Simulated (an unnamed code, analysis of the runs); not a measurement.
# linear Sb chain: one bond drawn out, part 4 of 4

How fast does the current decay across a gap in a linear Sb chain?

unnamed code; DFT LDA, plane waves, PAW; relaxation of a chain's period (the session's first sound run).

So far, transmission at the energy nearest the Fermi level, one spin: step 4 (transmission between the leads, stretch of the bond -0.2 Å) 2.94; step 8 (stretch of the bond 1.2 Å) 0.942; step 9 (stretch of the bond 1.8 Å) 0.291; step 11 (stretch of the bond 2.5 Å) 0.0633; step 12 (stretch of the bond 3.3 Å) 0.00996.

## (13) The open system, stretch of the bond 4.2 Å

Level of this step: DFT LDA, plane waves, PAW; transmission of a junction in a chain (unnamed code).

The bond is now opened by 4.2 Å, the other bonds kept.

The cell differs from the one that the last finished run ended in (c 35.150 → 36.050 Å).

input.yaml reads:

```yaml
crystal:
  lattice:
    - [7.5, 0.0, 0.0]
    - [0.0, 7.5, 0.0]
    - [0.0, 0.0, 36.0502781646]
  atoms:
    - { symbol: Sb, position: [0.5, 0.5, 0.0] }
    - { symbol: Sb, position: [0.5, 0.5, 0.07362467] }
    - { symbol: Sb, position: [0.5, 0.5, 0.147249341] }
    - { symbol: Sb, position: [0.5, 0.5, 0.220874011] }
    - { symbol: Sb, position: [0.5, 0.5, 0.294498682] }
    - { symbol: Sb, position: [0.5, 0.5, 0.368123352] }
    - { symbol: Sb, position: [0.5, 0.5, 0.558251978] }
    - { symbol: Sb, position: [0.5, 0.5, 0.631876648] }
    - { symbol: Sb, position: [0.5, 0.5, 0.705501318] }
    - { symbol: Sb, position: [0.5, 0.5, 0.779125989] }
    - { symbol: Sb, position: [0.5, 0.5, 0.852750659] }
    - { symbol: Sb, position: [0.5, 0.5, 0.92637533] }
kpoints:
  mp_grid: { grid: [1, 1, 4] }
scf:
  occupations: { method: fermi_dirac, width: 0.05 }
hamiltonian:
  xc: lda
output:
  transmission:
    e_range: [-2, 2]
    de: 0.035
    kmesh: [1, 1]
    reduced_basis: true
    leads: [[11, 0]]
  dos: { projected: true, e_range: [-4, 3] }
  write_potential: true
  write_density: true
  volumetric_format: npy
```

Started as:

```console
dft run input.yaml --threads 4 --pin off --max-ram 8192MiB --backend cpu --events-out ev --progress --plain --runs-dir out
```

Numbers of over 12 decimals in the logs are rounded to 6 here.

The log of the run:

```text
[...]
Crystal: 12 atoms, lattice volume = 2027.828 Å³
Basis set: ecut = 420 eV, 39705 PW (Γ)
Bands: 108, of which v1, the nominal top of the filled ones, is band 90 counted from 1 (89 counted from 0)
Symmetry: 16 space group operations
[...]
k-points: 3 of 4
[...]
basis      : 497 plane waves across, 46 finite elements along
  points     : 1, standing for a mesh of 1 x 1
[...]
filled         : 50.8 meV over the level at which it is neutral
    channels       : 3.000000e0 a spin
[...]
junction   : crystal 0 to crystal 0, -0.63 to 32.77 Å
    transmission   : 1.190610e-3 a spin
[...]
conductance    : 1.6461e11 S/m² at 300 K (1.6469e11 on every other energy)
[...]
resistance     : 6.0726e0 Ω µm² beyond half of each lead's own
[key lines of the parts left out:]
SCF converged after 9 iterations
Free energy (F): -76010.969572 eV
Fermi energy:    -2.366110 eV
```

The job ended after 43 s (4 threads of Intel Xeon Platinum 8375C at 2.90GHz (Ice Lake), shared host; peak memory 3.3 GiB; 2.5 min of CPU time).

Transmission, one spin against energy, zero at the Fermi level:

```tsv
energy (eV)	transmission, one spin
-2.000	1.4e-4
-1.895	1.6e-4
-1.790	1.8e-4
-1.685	2.0e-4
-1.615	2.1e-4
-1.510	2.4e-4
-1.405	2.7e-4
-1.300	3.0e-4
-1.195	3.4e-4
-1.090	3.8e-4
-0.985	4.2e-4
-0.915	4.5e-4
-0.810	5.0e-4
-0.705	5.5e-4
-0.600	6.1e-4
-0.495	6.9e-4
-0.390	7.7e-4
-0.285	8.7e-4
-0.215	9.5e-4
-0.110	0.00107
-0.005	0.00119
0.100	0.00130
0.205	0.00140
0.310	0.00151
0.415	0.00163
0.485	0.00173
0.590	0.00189
0.695	0.00208
0.800	0.00230
0.905	0.00256
1.010	0.00286
1.115	0.00320
1.185	0.00346
1.290	0.00388
1.395	0.00435
1.500	0.00491
1.605	0.00555
1.710	0.00631
1.815	0.00722
1.885	0.00791
```

The conductance is 0.00120 G₀, with 3 channels a spin open in the lead. The conductance is 0.12 times that of the last run that gave one. The lead's Hamiltonian steps by 108.7 meV, which the program calls too much for a lead. The largest term of the program's error estimate is 20 %.

## (14) Side by side

Times are for 4 threads of Intel Xeon Platinum 8375C at 2.90GHz (Ice Lake), shared host. Results by setting:

```tsv
no.	stretch of the bond (Å)	conductance at 300 K (G₀)	time	memory (GiB)
1	-0.2	2.937	41 s	2.9
2	0.3	2.813	48 s	3.0
3	0.7	2.022	48 s	3.0
4	1.2	0.9402	44 s	3.1
5	1.8	0.2909	45 s	3.1
6	2.5	0.06324	43 s	3.2
7	3.3	0.009976	43 s	3.2
8	4.2	0.001195	43 s	3.3
```

The runs together. Table of transmission by energy, zero at the Fermi level:

```tsv
energy (eV)	-0.2	0.3	1.2	1.8	3.3	4.2
-2.000	0.975	0.932	0.292	0.0785	0.00164	1.4e-4
-1.790	1.60	1.23	0.314	0.0874	0.00197	1.8e-4
-1.615	2.35	1.82	0.359	0.0995	0.00232	2.1e-4
-1.405	2.62	2.17	0.410	0.115	0.00282	2.7e-4
-1.195	2.72	2.37	0.477	0.134	0.00345	3.4e-4
-0.985	2.75	2.42	0.510	0.147	0.00408	4.2e-4
-0.810	2.78	2.46	0.523	0.156	0.00465	5.0e-4
-0.600	2.84	2.55	0.564	0.172	0.00553	6.1e-4
-0.390	2.90	2.68	0.664	0.202	0.00674	7.7e-4
-0.215	2.93	2.77	0.799	0.243	0.00815	9.5e-4
-0.005	2.94	2.81	0.942	0.291	0.00996	0.00119
0.030	2.94	2.82	0.954	0.296	0.0102	0.00123
0.100	2.94	2.81	0.963	0.301	0.0106	0.00130
0.205	2.93	2.80	0.949	0.299	0.0111	0.00140
0.415	2.91	2.77	0.882	0.286	0.0121	0.00163
0.590	2.90	2.74	0.842	0.282	0.0132	0.00189
0.800	2.89	2.72	0.836	0.291	0.0152	0.00230
1.010	2.89	2.72	0.859	0.310	0.0179	0.00286
1.185	2.89	2.72	0.877	0.325	0.0205	0.00346
1.395	2.88	2.70	0.865	0.333	0.0240	0.00435
1.605	2.86	2.65	0.816	0.332	0.0283	0.00555
1.815	2.82	2.56	0.756	0.330	0.0338	0.00722
```

## (15) The trend

This step: exponential fit of the tunnelling conductance (analysis of the runs above).

A straight line through the logarithm tests for exponential decay.

Conductance of the junction against stretch of one bond:

```tsv
stretch of one bond (Å)	conductance of the junction (G₀)
1.800	0.291
2.500	0.0632
3.300	0.00998
4.200	0.00120
```

Least-squares line through the logarithm of the conductance of the junction (ln values against stretch of one bond). The fit:

```tsv
slope	intercept	r.m.s. residual	points
-2.294	2.933	0.03474	4
```

By hand, from the two widest gaps: β = ln(0.00998 / 0.00120) / 0.9 Å = 2.36 per Å. With G ∝ exp(−2κd), κ = 1.179 Å⁻¹, and a flat barrier of ħ²κ²/2m = 3.81 eV·Å² × κ² = 5.29 eV would give it.

## (16) The same system on other settings: output.transmission.reduced_basis = false

This step: DFT LDA, plane waves, PAW; transmission of a junction in a chain; changed: output.transmission.reduced_basis = false (unnamed code).

The atoms of the transmission run (1.2 Å) are kept and the input is varied, to see whether the result depends on it.

input.yaml reads:

```yaml
crystal:
  lattice:
    - [7.5, 0.0, 0.0]
    - [0.0, 7.5, 0.0]
    - [0.0, 0.0, 33.0502781646]
  atoms:
    - { symbol: Sb, position: [0.5, 0.5, 0.0] }
    - { symbol: Sb, position: [0.5, 0.5, 0.08030764] }
    - { symbol: Sb, position: [0.5, 0.5, 0.16061528] }
    - { symbol: Sb, position: [0.5, 0.5, 0.240922921] }
    - { symbol: Sb, position: [0.5, 0.5, 0.321230561] }
    - { symbol: Sb, position: [0.5, 0.5, 0.401538201] }
    - { symbol: Sb, position: [0.5, 0.5, 0.518154159] }
    - { symbol: Sb, position: [0.5, 0.5, 0.598461799] }
    - { symbol: Sb, position: [0.5, 0.5, 0.678769439] }
    - { symbol: Sb, position: [0.5, 0.5, 0.759077079] }
    - { symbol: Sb, position: [0.5, 0.5, 0.83938472] }
    - { symbol: Sb, position: [0.5, 0.5, 0.91969236] }
kpoints:
  mp_grid: { grid: [1, 1, 4] }
scf:
  occupations: { method: fermi_dirac, width: 0.05 }
hamiltonian:
  xc: lda
output:
  transmission:
    e_range: [-2, 2]
    de: 0.035
    kmesh: [1, 1]
    reduced_basis: false
    leads: [[11, 0]]
  dos: { projected: true, e_range: [-4, 3] }
  write_potential: true
  write_density: true
  volumetric_format: npy
```

The log of the run:

```text
[...]
Crystal: 12 atoms, lattice volume = 1859.078 Å³
Basis set: ecut = 420 eV, 36359 PW (Γ)
Bands: 108, of which v1, the nominal top of the filled ones, is band 90 counted from 1 (89 counted from 0)
Symmetry: 16 space group operations
[...]
k-points: 3 of 4
[...]
SCF iter   1: F=—  HF=-76011.390510 eV  |F-HF|=—  |Δ(HF+E_count)|=         —  Δρ=4.19e-3  dr2=1.02e0  ethr=1.77e-3  ⟨swp⟩=6.7  Hψ=1213  notcnv=0  defer=5
[...]
SCF iter   9: F=-76011.266568 eV  HF=-76011.266568 eV  |F-HF|=8.67e-9  |Δ(HF+E_count)|=   5.37e-9  Δρ=6.53e-7  dr2=1.86e-8  ethr=5.56e-11  ⟨swp⟩=13.7  Hψ=1022  notcnv=0
SCF 1 converged in 9 iterations: F = -76011.266568 eV  dr2 = 1.86e-8
[...]
transmission: 12 of 42 steps passed
transmission: 20 of 42 steps passed
[...]
transmission: 42 of 42 steps passed
[...]
SCF converged after 9 iterations
Free energy (F): -76011.266568 eV
[...]
Internal energy: -76011.184998 eV  (E = F + TS)
E sigma→0 (E₀):  -76011.225783 eV
Entropy (-TS):   -0.081571 eV (-6.798 meV/atom)
Fermi energy:    -2.224621 eV
[...]
--- Band table (eV) ---
  k-point 0: bands = [... 86 lower, -2.7342, -2.7342, -2.4120, -2.4120, -2.2837, -1.8470, -1.8470, -1.4929, ... 14 higher]
  k-point 1: bands = [... 86 lower, -2.7791, -2.7791, -2.3505, -2.3505, -2.0072, -1.9226, -1.9226, -1.4165, ... 14 higher]
  k-point 2: bands = [... 86 lower, -2.8205, -2.8205, -2.2824, -2.2824, -2.0000, -2.0000, -1.7196, -1.3400, ... 14 higher]
--- Transmission ---
  basis      : 497 plane waves across, 42 finite elements along
  points     : 1, standing for a mesh of 1 x 1
[...]
filled         : 0.6 meV under the level at which it is neutral
    channels       : 3.000000e0 a spin
[...]
junction   : crystal 0 to crystal 0, -0.63 to 29.77 Å
    transmission   : 9.422057e-1 a spin
    conductance    : 1.2951e14 S/m² at 300 K (1.2951e14 on every other energy)
[...]
resistance     : 5.3015e-3 Ω µm² beyond half of each lead's own
```

The job ended after 3.8 min (4 threads; peak memory 3.8 GiB; 15 min of CPU time).

This step gave:

| Item | Value |
| --- | --- |
| energy at zero smearing | -76011.2258 eV |
| transmission at the energy nearest the Fermi level, one spin | 0.9422 |
| step of the lead's Hamiltonian | 83.1 meV |
| conductance of the junction | 0.9402 G₀ |

Table of transmission, one spin by energy, zero at the Fermi level:

```tsv
energy (eV)	transmission, one spin
-2.000	0.292
-1.790	0.314
-1.615	0.359
-1.405	0.410
-1.195	0.477
-0.985	0.510
-0.810	0.523
-0.600	0.564
-0.390	0.664
-0.215	0.799
-0.005	0.942
0.100	0.963
0.205	0.949
0.415	0.882
0.590	0.842
0.800	0.836
1.010	0.859
1.185	0.877
1.395	0.865
1.605	0.816
1.815	0.756
```

It took 3.8 min against 44 s for the run it varies, and the conductance is 0.940 G₀ against 0.940 G₀.

The transmission at the energy nearest the Fermi level, one spin, channels at the energy nearest the Fermi level, one spin, step of the lead's Hamiltonian and conductance of the lead as this run defines it stay within 0.2 % plus 0.001 of the run it varies.

## (17) The same system on other settings: scf.mixing.preconditioner = "none" and accuracy = "high"

This step: DFT LDA, plane waves, PAW; transmission of a junction in a chain; changed: scf.mixing.preconditioner = "none", accuracy = "high" (unnamed code).

The atoms of the transmission run (1.2 Å) are kept and the input is varied, to see whether the result depends on it.

Changes to input.yaml since step 16:

```diff
@@ -22,2 +22,3 @@
   occupations: { method: fermi_dirac, width: 0.05 }
+  mixing: { preconditioner: none }
 hamiltonian:
@@ -29,3 +30,3 @@
     kmesh: [1, 1]
-    reduced_basis: false
+    reduced_basis: true
     leads: [[11, 0]]
@@ -35 +36,2 @@
   volumetric_format: npy
+accuracy: high
```

The log of the run:

```text
[...]
Crystal: 12 atoms, lattice volume = 1859.078 Å³
Basis set: ecut = 420 eV, 36359 PW (Γ)
Bands: 108, of which v1, the nominal top of the filled ones, is band 90 counted from 1 (89 counted from 0)
Symmetry: 16 space group operations
[...]
k-points: 3 of 4
[...]
SCF iter   1: F=—  HF=-76011.390516 eV  |F-HF|=—  |Δ(HF+E_count)|=         —  Δρ=4.19e-3  dr2=1.02e0  ethr=1.77e-3  ⟨swp⟩=6.7  Hψ=1213  notcnv=0  defer=5
[...]
SCF iter  18: F=-76011.266570 eV  HF=-76011.266570 eV  |F-HF|=1.80e-9  |Δ(HF+E_count)|=   5.57e-9  Δρ=6.98e-7  dr2=7.51e-9  ethr=5.56e-11  ⟨swp⟩=1.0  Hψ=685  notcnv=0
SCF 1 converged in 18 iterations: F = -76011.266570 eV  dr2 = 7.51e-9
[...]
transmission: 42 of 252 steps passed
transmission: 84 of 252 steps passed
[...]
transmission: 252 of 252 steps passed
[...]
SCF converged after 18 iterations
Free energy (F): -76011.266570 eV
[...]
Internal energy: -76011.184999 eV  (E = F + TS)
E sigma→0 (E₀):  -76011.225784 eV
Entropy (-TS):   -0.081571 eV (-6.798 meV/atom)
Fermi energy:    -2.224614 eV
[...]
--- Band table (eV) ---
  k-point 0: bands = [... 86 lower, -2.7342, -2.7342, -2.4120, -2.4120, -2.2837, -1.8470, -1.8470, -1.4929, ... 14 higher]
  k-point 1: bands = [... 86 lower, -2.7791, -2.7791, -2.3505, -2.3505, -2.0071, -1.9226, -1.9226, -1.4165, ... 14 higher]
  k-point 2: bands = [... 86 lower, -2.8205, -2.8205, -2.2824, -2.2824, -2.0000, -2.0000, -1.7196, -1.3400, ... 14 higher]
--- Transmission ---
  basis      : 497 plane waves across, 42 finite elements along
  points     : 1, standing for a mesh of 1 x 1
[...]
filled         : 0.6 meV under the level at which it is neutral
    channels       : 3.000000e0 a spin
[...]
junction   : crystal 0 to crystal 0, -0.63 to 29.77 Å
    transmission   : 9.422193e-1 a spin
[...]
conductance    : 1.2951e14 S/m² at 300 K (1.2951e14 on every other energy)
[...]
resistance     : 5.3014e-3 Ω µm² beyond half of each lead's own
```

Run time: 40 s. Hardware: 4 threads; peak memory 3.1 GiB; 2.4 min of CPU time.

Transmission, one spin against energy, zero at the Fermi level:

```tsv
energy (eV)	transmission, one spin
-2.000	0.292
-1.790	0.314
-1.615	0.359
-1.405	0.410
-1.195	0.477
-0.985	0.510
-0.810	0.523
-0.600	0.564
-0.390	0.664
-0.215	0.799
-0.005	0.942
0.100	0.963
0.205	0.949
0.415	0.882
0.590	0.842
0.800	0.836
1.010	0.859
1.185	0.877
1.395	0.865
1.605	0.817
1.815	0.756
```

It took 40 s against 44 s for the run it varies, and the conductance is 0.940 G₀ against 0.940 G₀.

The transmission at the energy nearest the Fermi level, one spin, channels at the energy nearest the Fermi level, one spin, step of the lead's Hamiltonian and conductance of the lead as this run defines it stay within 0.2 % plus 0.001 of the run it varies.

## (18) Results

* conductance, bond stretched by -0.2 Å: 2.94 G₀
* conductance, bond stretched by 0.3 Å: 2.81 G₀
* conductance, bond stretched by 0.7 Å: 2.02 G₀
* conductance, bond stretched by 1.2 Å: 0.940 G₀
* conductance, bond stretched by 1.8 Å: 0.291 G₀
* conductance, bond stretched by 2.5 Å: 0.0632 G₀
* conductance, bond stretched by 3.3 Å: 0.00998 G₀
* conductance, bond stretched by 4.2 Å: 0.00120 G₀
* mean slope of −ln G over the 4 widest gaps: 2.29 per Å, one decade in 1.00 Å

The conductance falls from 2.94 G₀ to 0.00120 G₀ as the bond goes from -0.2 to 4.2 Å of stretch. If the last points tunnel through a flat barrier, the slope of 2.29 per Å, fitted over the 4 widest gaps, answers to an apparent barrier of 5.0 eV; this is no work function, since the chain's confinement and orbital character enter. The other bonds were kept at the relaxed length, so the jump to contact of a real chain is absent. Transport is coherent and elastic here: the atoms are frozen, so scattering by vibrations plays no part. Spin-orbit coupling is left out, which matters for the bands of heavy atoms. In 9 runs the program finds the step of the lead's Hamiltonian too large, so longer leads may change the transmission. One term of the program's error estimate for a conductance, of a junction or of the perfect wire, reaches 20 % in this session. The lead's cell of one atom keeps the chain straight and evenly spaced; a zigzag or dimerised form may lie lower.

[Logs are printed without paths, hosts, clocks, repeated set-up lines and the standing remarks that a program may print on its own settings, such as how far it seeks lower states.]

[Hosts, paths, dates, database ids (printed as entryN), source tags and the programs' standing remarks are cut or masked in the printed files.]
